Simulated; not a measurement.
# I on W(100): change of the work function

Aim: the work function of W(100) at several coverages of I (hollow site), and the dipole that each adsorbate carries.

Calculated with an electronic-structure code; plane-wave DFT, PBE, built-in PAW.

Report form: the programs' logs are mostly left out.

## Step 1: Set-up

The cell holds 5 atoms: 5 W. Cell: a = 3.160 Å, b = 3.160 Å, c = 24.320 Å, α = 90.0°, β = 90.0°, γ = 90.0°. Vacuum lies along c.

## Step 2: The clean slab

The bare slab comes first, as the zero from which every change is counted. The two lowest layers are held at bulk places and the upper ones relax. The dipole correction removes the false field that a one-sided slab makes across the periodic vacuum, so each face gets a flat vacuum level of its own.

The input, input.yaml:

```yaml
crystal:
  lattice:
    - [3.16, 0.0, 0.0]
    - [0.0, 3.16, 0.0]
    - [0.0, 0.0, 24.32]
  atoms:
    - { symbol: W, position: [0.0, 0.0, 0.3700657895] }
    - { symbol: W, position: [0.5, 0.5, 0.4350328947] }
    - { symbol: W, position: [0.0, 0.0, 0.5] }
    - { symbol: W, position: [0.5, 0.5, 0.5649671053] }
    - { symbol: W, position: [0.0, 0.0, 0.6299342105] }
kpoints:
  mp_grid: { grid: [12, 12, 1] }
hamiltonian:
  xc: pbe
scf:
  occupations: { method: fermi_dirac, width: 0.1 }
  convergence: { dr2_threshold: 1.0e-08 }
efield:
  axis: 3
  dipole_correction: true
  ramp_position: 0.97
  ramp_width: 0.06
relax:
  f_tol: 0.02
  max_steps: 60
  constraints: [{ sites: [0, 1] }]
output:
  write_potential: true
  write_density: true
  volumetric_format: npy
```

On the command line:

```bash
$ dft run input.yaml --threads 4 --pin off --max-ram 6144MiB --backend cpu --events-out ev --progress --plain --runs-dir out
```

Run time: 27 s. Hardware: 4 threads of Arm Neoverse V2, shared host; peak memory 0.57 GiB.

Step by step:

```csv
step,energy less that of the first step (eV),largest force component (eV/Å)
1,0.0000,1.5923
2,0.2389,2.9711
3,-0.1112,0.2016
4,-0.1130,0.0101
```

Relaxation step 2 was tried and not accepted.

Forces are held to the 8 operations that the run works with; a distortion that breaks them can't arise in this run.

The atoms that moved most (Å):

```csv
atom,dx,dy,dz,length
W5,0.000,0.000,-0.086,0.086
W4,0.000,0.000,0.064,0.064
```

The relaxed structure:

```cif
data_structure
_symmetry_space_group_name_H-M 'P 1'
_symmetry_Int_Tables_number 1
_cell_length_a 3.1600
_cell_length_b 3.1600
_cell_length_c 24.3200
_cell_angle_alpha 90.000
_cell_angle_beta 90.000
_cell_angle_gamma 90.000
_cell_volume 242.85
loop_
_atom_site_label
_atom_site_type_symbol
_atom_site_fract_x
_atom_site_fract_y
_atom_site_fract_z
_atom_site_occupancy
W1 W 0.00000 0.00000 0.37007 1
W2 W 0.50000 0.50000 0.43503 1
W3 W 0.00000 0.00000 0.49997 1
W4 W 0.50000 0.50000 0.56759 1
W5 W 0.00000 0.00000 0.62641 1
```

This step gave:

```yaml
energy_at_zero_smearing: -51918.9390 eV
work_function_upper_face: 4.140 eV
work_function_lower_face: 4.251 eV
dipole_along_the_normal: 0.006111 e·Å
step_between_the_vacuum_levels: -0.1107 eV
```

Running mean over 1.58 Å of the planar mean; the ramp of the sawtooth is left out. Electron's electrostatic potential energy less the Fermi level against z:

```csv
z (Å),electron's electrostatic potential energy less the Fermi level (eV)
3,4.25
4,4.25
5,4.24
6,4.16
7,3.41
8,-2.58
9,-11.3
10,-12.4
11,-12.6
12,-12.6
13,-12.0
14,-13.4
15,-13.0
16,-5.21
17,2.77
18,3.99
19,4.12
20,4.14
21,4.14
```

The relaxation took 4 steps and lowered the energy by 0.11 eV; the largest force on the free atoms ends at 0.010 eV/Å.

The work function of the upper face is 4.14 eV.

## Step 3: Adsorbate added, k-mesh 6×6×1, coverage 0.25 ML

System of this step: W20I (I/W(100)). The cell holds 21 atoms: 20 W and 1 I. Its edges and angles: a = 6.320 Å, b = 6.320 Å, c = 26.383 Å, α = 90.0°, β = 90.0°, γ = 90.0°. Vacuum lies along c.

The clean slab as it ended is repeated in the plane and the adsorbate is set on one face; the cell's size fixes the coverage, and the k-mesh shrinks with it to keep the sampling density about even. Adsorbate and upper layers relax, since the dipole depends on the height.

The input, input.yaml:

```yaml
crystal:
  lattice:
    - [6.32, 0.0, 0.0]
    - [0.0, 6.32, 0.0]
    - [0.0, 0.0, 26.3834061922]
  atoms:
    - { symbol: W, position: [0.0, 0.0, 0.3411235052] }
    - { symbol: W, position: [0.25, 0.25, 0.4010096316] }
    - { symbol: W, position: [0.0, 0.0, 0.4608642446] }
    - { symbol: W, position: [0.25, 0.25, 0.5231995379] }
    - { symbol: W, position: [0.0, 0.0, 0.5774162066] }
    - { symbol: W, position: [0.0, 0.5, 0.3411235052] }
    - { symbol: W, position: [0.25, 0.75, 0.4010096316] }
    - { symbol: W, position: [0.0, 0.5, 0.4608642446] }
    - { symbol: W, position: [0.25, 0.75, 0.5231995379] }
    - { symbol: W, position: [0.0, 0.5, 0.5774162066] }
    - { symbol: W, position: [0.5, 0.0, 0.3411235052] }
    - { symbol: W, position: [0.75, 0.25, 0.4010096316] }
    - { symbol: W, position: [0.5, 0.0, 0.4608642446] }
    - { symbol: W, position: [0.75, 0.25, 0.5231995379] }
    - { symbol: W, position: [0.5, 0.0, 0.5774162066] }
    - { symbol: W, position: [0.5, 0.5, 0.3411235052] }
    - { symbol: W, position: [0.75, 0.75, 0.4010096316] }
    - { symbol: W, position: [0.5, 0.5, 0.4608642446] }
    - { symbol: W, position: [0.75, 0.75, 0.5231995379] }
    - { symbol: W, position: [0.5, 0.5, 0.5774162066] }
    - { symbol: I, position: [0.25, 0.25, 0.6588764948] }
kpoints:
  mp_grid: { grid: [6, 6, 1] }
hamiltonian:
  xc: pbe
scf:
  occupations: { method: fermi_dirac, width: 0.1 }
  convergence: { dr2_threshold: 1.0e-08 }
efield:
  axis: 3
  dipole_correction: true
  ramp_position: 0.97
  ramp_width: 0.06
relax:
  f_tol: 0.02
  max_steps: 60
  constraints: [{ sites: [0, 1, 5, 6, 10, 11, 15, 16] }]
output:
  dos: { projected: true, e_range: [-8, 4] }
  write_potential: true
  write_density: true
  volumetric_format: npy
  elf: true
```

It took 6.1 min on 4 threads; peak memory 4.4 GiB.

Relaxation path:

```csv
step,energy less that of the first step (eV),largest force component (eV/Å)
1,0.0000,0.9594
2,-0.1228,1.8495
3,-0.2265,0.3587
4,-0.2365,0.2309
5,-0.2470,0.0568
6,-0.2480,0.0147
```

Forces are held to the 8 operations that the run works with; a distortion that breaks them can't arise in this run.

The atoms that moved most (Å):

```csv
atom,dx,dy,dz,length
W5,0.096,0.096,0.031,0.139
W10,0.096,-0.096,0.031,0.139
W15,-0.096,0.096,0.031,0.139
W20,-0.096,-0.096,0.031,0.139
W4,0.000,0.000,-0.107,0.107
W19,0.000,0.000,0.067,0.067
I21,0.000,0.000,-0.038,0.038
W18,0.015,0.015,0.005,0.022
```

The relaxed structure:

```xyz
21
Lattice="6.3200 0.0000 0.0000 0.0000 6.3200 0.0000 0.0000 0.0000 26.3834" Properties=species:S:1:pos:R:3
W     0.0000    0.0000    9.0000
W     1.5800    1.5800   10.5800
W    -0.0155   -0.0155   12.1637
W     1.5800    1.5800   13.6973
W     0.0961    0.0961   15.2651
W     0.0000    3.1600    9.0000
W     1.5800    4.7400   10.5800
W    -0.0155    3.1755   12.1637
W     1.5800    4.7400   13.7976
W     0.0961    3.0639   15.2651
W     3.1600    0.0000    9.0000
W     4.7400    1.5800   10.5800
W     3.1755   -0.0155   12.1637
W     4.7400    1.5800   13.7976
W     3.0639    0.0961   15.2651
W     3.1600    3.1600    9.0000
W     4.7400    4.7400   10.5800
W     3.1755    3.1755   12.1637
W     4.7400    4.7400   13.8708
W     3.0639    3.0639   15.2651
I     1.5800    1.5800   17.3453
```

This step gave:

- energy at zero smearing: -215191.5144 eV
- work function, upper face: 3.871 eV
- work function, lower face: 4.238 eV
- dipole along the normal: 0.08104 e·Å
- step between the vacuum levels: -0.3671 eV

Running mean over 1.58 Å of the planar mean; the ramp of the sawtooth is left out. Table of electron's electrostatic potential energy less the Fermi level by z:

```csv
z (Å),electron's electrostatic potential energy less the Fermi level (eV)
4,4.24
5,4.23
6,4.15
7,3.40
8,-2.58
9,-11.3
10,-12.3
11,-12.6
12,-12.6
13,-12.2
14,-13.0
15,-12.8
16,-6.24
17,0.670
18,2.14
19,3.53
20,3.85
21,3.87
22,3.87
23,3.87
```

The density of states has structure finer than the step of the table below, so its rows give means over 0.25 eV, whole bins alone (the curve runs from -8 to 1.98 eV). Peaks (eV: height): -5.380: 38.6, -2.980: 48.7, -2.440: 37.6, -2.350: 39.0, -2.170: 41.7, 0.960: 52.0, 1.290: 39.9.

The density of states by energy, zero at the Fermi level; means over each step:

energy (eV), density of states (states/eV a cell) and a bar:
```
    -7.75        1.4 
    -7.50        1.3 
    -7.25        1.4 
    -7.00        2.7 #
    -6.75        3.8 ##
    -6.50        3.5 ##
    -6.25        4.6 ###
    -6.00        7.0 #####
    -5.75        9.7 ########
    -5.50       13.8 ###########
    -5.25       18.1 ###############
    -5.00       17.5 ###############
    -4.75       15.1 ############
    -4.50       11.9 ##########
    -4.25       17.2 ##############
    -4.00       26.4 #######################
    -3.75       20.4 #################
    -3.50       14.6 ############
    -3.25       11.2 #########
    -3.00       34.5 ##############################
    -2.75       26.0 ######################
    -2.50       26.4 #######################
    -2.25       31.4 ###########################
    -2.00       18.8 ################
    -1.75       25.4 ######################
    -1.50       21.9 ###################
    -1.25       19.7 #################
    -1.00       16.4 ##############
    -0.75       16.1 #############
    -0.50       27.2 #######################
    -0.25       15.2 #############
     0.00       22.3 ###################
     0.25       18.1 ###############
     0.50       17.0 ##############
     0.75       16.0 #############
     1.00       21.2 ##################
     1.25       28.0 ########################
     1.50       23.7 ####################
     1.75       24.6 #####################
```

Projected DOS per atom over height of the atomic layer and energy from the Fermi level. Layers: W4 W4 W4 W4 W4 I from below.

Ten even steps from '_' (0.02 states/eV) to '@' (2.51 states/eV), each cell a mean:
```
**======--__
**--==--==__
==::--..==__
++..::..++__
%%..::..==__
%%::..::**__
--::..::==__
==------==..
==--==--==__
**==++==++..
==**++**==..
::==--==::::
..----====**
++++----::::
..::--::..--
..--==--::@@
__::--::::@@
__..........
__________..
____________
____________
____________
```
Columns: height of the atomic layer (Å) from 9 to 17.3 (not evenly spaced); rows upwards: energy from the Fermi level (eV) from -7.96 to 1.95.

Electrostatic potential energy in the ca plane at fractional y = 0.250, with atoms of W and I within 0.2 Å of it. With pseudopotentials it is smooth inside the atoms' cores, unlike the true potential.

Values in eV, 9 rows by 16 columns, each cell a mean:
```
  6   3  -6   3   4  -5   1   5   7   8   8   8   8   8   8   8
  8 -10 -49  -9  -2 -46 -20   7   9   9   8   8   8   8   8   8
  8 -13 -54 -12  -4 -52 -24   7   9   9   8   8   8   8   8   8
  6   2 -14   2   3 -13  -2   6   8   8   8   8   8   8   8   8
  5   5   3   5   5   3   4   4   5   5   7   8   8   8   8   8
  7  -2 -27  -2   0 -27  -5   5  -6 -11   3   8   8   8   8   8
  8 -16 -58 -15 -10 -57 -22   5  -8   2  -2   8   8   8   8   8
  8  -5 -38  -5  -2 -37  -9   5  -8 -10   2   8   8   8   8   8
  6   5   1   4   5   1   4   4   4   2   7   8   8   8   8   8
```
Columns run along c (16.0 Å, from fractional 0.31 to 0.92 of the cell; values clipped at the 3rd and 97th percentile), rows up along a (6.3 Å). Atoms in or near the plane, at fractional coordinates: W at (0.40, 0.25), W at (0.52, 0.25), W at (0.40, 0.75), W at (0.52, 0.75), I at (0.66, 0.25).

Valence density in the ca plane at fractional y = 0.250, with atoms of W and I within 0.2 Å of it. It is the smooth field of the valence electrons, not physical close to the nuclei.

Values in e/Å³, 9 rows by 16 columns, each cell a mean:
```
 0  0  1  0  0  1  0  0  0  0  0  0  0  0  0  0
 0  1  4  1  0  4  2  0  0  0  0  0  0  0  0  0
 0  1  5  1  1  4  2  0  0  0  0  0  0  0  0  0
 0  0  1  0  0  1  1  0  0  0  0  0  0  0  0  0
 0  0  0  0  0  0  0  0  0  0  0  0  0  0  0  0
 0  1  2  0  0  2  1  0  1  2  0  0  0  0  0  0
 0  1  5  1  1  5  2  0  3 11  0  0  0  0  0  0
 0  1  3  1  0  3  1  0  1  3  0  0  0  0  0  0
 0  0  0  0  0  0  0  0  0  0  0  0  0  0  0  0
```
Columns run along c (16.0 Å, from fractional 0.31 to 0.92 of the cell), rows up along a (6.3 Å). Atoms in or near the plane, at fractional coordinates: W at (0.40, 0.25), W at (0.52, 0.25), W at (0.40, 0.75), W at (0.52, 0.75), I at (0.66, 0.25).

ELF in the ca plane at fractional y = 0.250, with atoms of W and I within 0.2 Å of it. It is the smooth field of the valence electrons, not physical close to the nuclei.

Values, 9 rows by 16 columns, each cell a mean:
```
0.41 0.41 0.25 0.41 0.43 0.25 0.41 0.46 0.27 0.19 0.10 0.02 0.00 0.00 0.00 0.00
0.40 0.35 0.55 0.35 0.32 0.53 0.40 0.43 0.23 0.04 0.01 0.00 0.00 0.00 0.00 0.00
0.39 0.35 0.49 0.34 0.30 0.49 0.41 0.40 0.23 0.04 0.00 0.00 0.00 0.00 0.00 0.00
0.41 0.39 0.29 0.39 0.41 0.29 0.38 0.47 0.25 0.13 0.06 0.01 0.00 0.00 0.00 0.00
0.41 0.44 0.30 0.46 0.45 0.31 0.47 0.41 0.44 0.58 0.42 0.10 0.01 0.00 0.00 0.00
0.41 0.36 0.42 0.37 0.38 0.41 0.38 0.34 0.57 0.59 0.73 0.28 0.02 0.00 0.00 0.00
0.38 0.34 0.42 0.35 0.32 0.42 0.38 0.27 0.43 0.36 0.76 0.38 0.03 0.00 0.00 0.00
0.41 0.36 0.52 0.36 0.36 0.51 0.38 0.32 0.54 0.52 0.75 0.31 0.03 0.00 0.00 0.00
0.41 0.43 0.27 0.44 0.44 0.27 0.45 0.39 0.50 0.65 0.52 0.13 0.01 0.00 0.00 0.00
```
Columns run along c (16.0 Å, from fractional 0.31 to 0.92 of the cell), rows up along a (6.3 Å). Atoms in or near the plane, at fractional coordinates: W at (0.40, 0.25), W at (0.52, 0.25), W at (0.40, 0.75), W at (0.52, 0.75), I at (0.66, 0.25).

The relaxation took 6 steps and lowered the energy by 0.25 eV; the largest force on the free atoms ends at 0.015 eV/Å.

By hand: a sheet of dipoles makes a step −p/(ε₀A) in the electron's potential. With e/ε₀ = 180.95 V·Å, p = 0.08104 e·Å and A = 39.94 Å², that is −180.95 × (0.08104) / 39.94 = -0.367 eV, and the two vacuum levels of the run differ by -0.367 eV.

The covered face has 3.87 eV, -0.27 eV against the clean one; the bare back face has moved by -0.01 eV, a measure of how thin the slab is.

## Step 4: The covered slab, k-mesh 12×12×1, coverage 1 ML

System of this step: W5I (I/W(100)). The cell holds 6 atoms: 5 W and 1 I. Its edges and angles: a = 3.160 Å, b = 3.160 Å, c = 26.383 Å, α = 90.0°, β = 90.0°, γ = 90.0°. Vacuum lies along c.

Another coverage, to see how the dipoles act on each other as their distance changes.

input.yaml, the sections that differ from step 3:

```yaml
crystal:
  lattice:
    - [3.16, 0.0, 0.0]
    - [0.0, 3.16, 0.0]
    - [0.0, 0.0, 26.3834061922]
  atoms:
    - { symbol: W, position: [0.0, 0.0, 0.3411235052] }
    - { symbol: W, position: [0.5, 0.5, 0.4010096316] }
    - { symbol: W, position: [0.0, 0.0, 0.4608642446] }
    - { symbol: W, position: [0.5, 0.5, 0.5231995379] }
    - { symbol: W, position: [0.0, 0.0, 0.5774162066] }
    - { symbol: I, position: [0.5, 0.5, 0.6588764948] }
kpoints:
  mp_grid: { grid: [12, 12, 1] }
relax:
  f_tol: 0.02
  max_steps: 60
  constraints: [{ sites: [0, 1] }]
output:
  write_potential: true
  write_density: true
  volumetric_format: npy
# hamiltonian, scf, efield: as in step 3
```

Wall time 55 s (4 threads); peak memory 0.71 GiB; 3.5 min of CPU time.

Relaxation path:

```csv
step,energy less that of the first step (eV),largest force component (eV/Å)
1,0.0000,1.6723
2,0.0195,1.5875
3,-0.1316,0.4494
4,-0.1404,0.2067
5,-0.1445,0.0823
6,-0.1458,0.0046
```

Relaxation step 2 was tried and not accepted.

The run keeps the 8 symmetry operations that it works with, so distortions that break them were not tested.

The atoms that moved most (Å):

```csv
atom,dx,dy,dz,length
W5,0.000,0.000,0.123,0.123
I6,0.000,0.000,-0.077,0.077
W4,0.000,0.000,-0.067,0.067
W3,0.000,0.000,0.020,0.020
```

Final coordinates:

```
W I
1.0
     3.16000    0.00000    0.00000
     0.00000    3.16000    0.00000
     0.00000    0.00000   26.38341
W I
5 1
Direct
  0.00000 0.00000 0.34112
  0.50000 0.50000 0.40101
  0.00000 0.00000 0.46163
  0.50000 0.50000 0.52068
  0.00000 0.00000 0.58208
  0.50000 0.50000 0.65595
```

Numbers from this step:

```
energy at zero smearing        : -59432.4893 eV
work function, upper face      : 3.687 eV
work function, lower face      : 4.216 eV
dipole along the normal        : 0.02915 e·Å
step between the vacuum levels : -0.5282 eV
```

Running mean over 1.58 Å of the planar mean; the ramp of the sawtooth is left out. Electron's electrostatic potential energy less the Fermi level against z:

```csv
z (Å),electron's electrostatic potential energy less the Fermi level (eV)
3.5,4.22
4.0,4.21
4.5,4.21
5.0,4.21
5.5,4.19
6.0,4.13
6.5,3.94
7.0,3.39
7.5,1.69
8.0,-2.56
8.5,-7.96
9.0,-11.2
9.5,-12.1
10.0,-12.3
10.5,-12.4
11.0,-12.5
11.5,-12.5
12.0,-12.6
12.5,-12.8
13.0,-12.8
13.5,-12.6
14.0,-12.2
14.5,-12.0
15.0,-12.0
15.5,-11.6
16.0,-9.63
16.5,-7.00
17.0,-5.99
17.5,-5.37
18.0,-2.97
18.5,-0.165
19.0,2.42
19.5,3.39
20.0,3.61
20.5,3.67
21.0,3.68
21.5,3.69
22.0,3.69
22.5,3.69
23.0,3.69
```

The relaxation took 6 steps and lowered the energy by 0.15 eV; the largest force on the free atoms ends at 0.0046 eV/Å.

The covered face has 3.69 eV, -0.45 eV against the clean one; the bare back face has moved by -0.04 eV, a measure of how thin the slab is.

## Step 5: Work function against coverage

This step: plane-wave DFT, PBE, built-in PAW; work function against coverage.

The runs are now put side by side.

This step gave:

- work function of the clean face: 4.140 eV
- largest change of the work function: -0.4528 eV

Table of work function of the covered face by coverage:

```csv
coverage (adsorbates/nm²),work function of the covered face (eV)
0.00,4.14
2.50,3.87
10.01,3.69
```

The dipole per adsorbate comes from the change of the cell's dipole. Coverage, by row:

```csv
coverage (1/nm²),coverage (ML),work function (eV),change (eV),"dipole per adsorbate, positive end outwards (debye)",mean height of the added atoms over the highest substrate atom (Å)
2.504,0.25,3.871,-0.2694,0.272,2.08
10.01,1,3.687,-0.4528,0.111,1.949
```

## Step 6: Summary of results

| Item | Value |
| --- | --- |
| work function of the clean face | 4.14 eV |
| work function at 0.25 ML | 3.87 eV |
| work function at 1 ML | 3.69 eV |
| dipole per adsorbate at 0.25 ML, positive end outwards | 0.27 D |

In words: I lowers the work function of W(100) at the lowest coverage, by 0.27 eV: the adsorbate layer has its positive end outwards. An electronegative adsorbate that lowers the work function shows that charge transfer alone doesn't fix the sign: the pushed-back electron tail of the metal and the adsorbate's own polarisation count too. The slab has 5 layers, at the tabulated experimental lattice constant, one starting site was run, and quantum-size effects of a slab this thin can reach one or two tenths of an eV.

[Logs are printed without paths, hosts, clocks, repeated set-up lines and the standing remarks that a program may print on its own settings, such as how far it seeks lower states.]

[Hosts, paths, dates, database ids (printed as entryN), source tags and the programs' standing remarks are cut or masked in the printed files.]

[Maps of the electrostatic potential energy from the program leave out the sawtooth potential of an applied field or a dipole correction, so their vacuum need not be flat; planar profiles and work functions include it.]

[The density of states shown here was stored with 400 of the rows of the run's finer table, so its peaks can read low, often by over a quarter, or be missed, and its means over a window can be off by a tenth or more.]
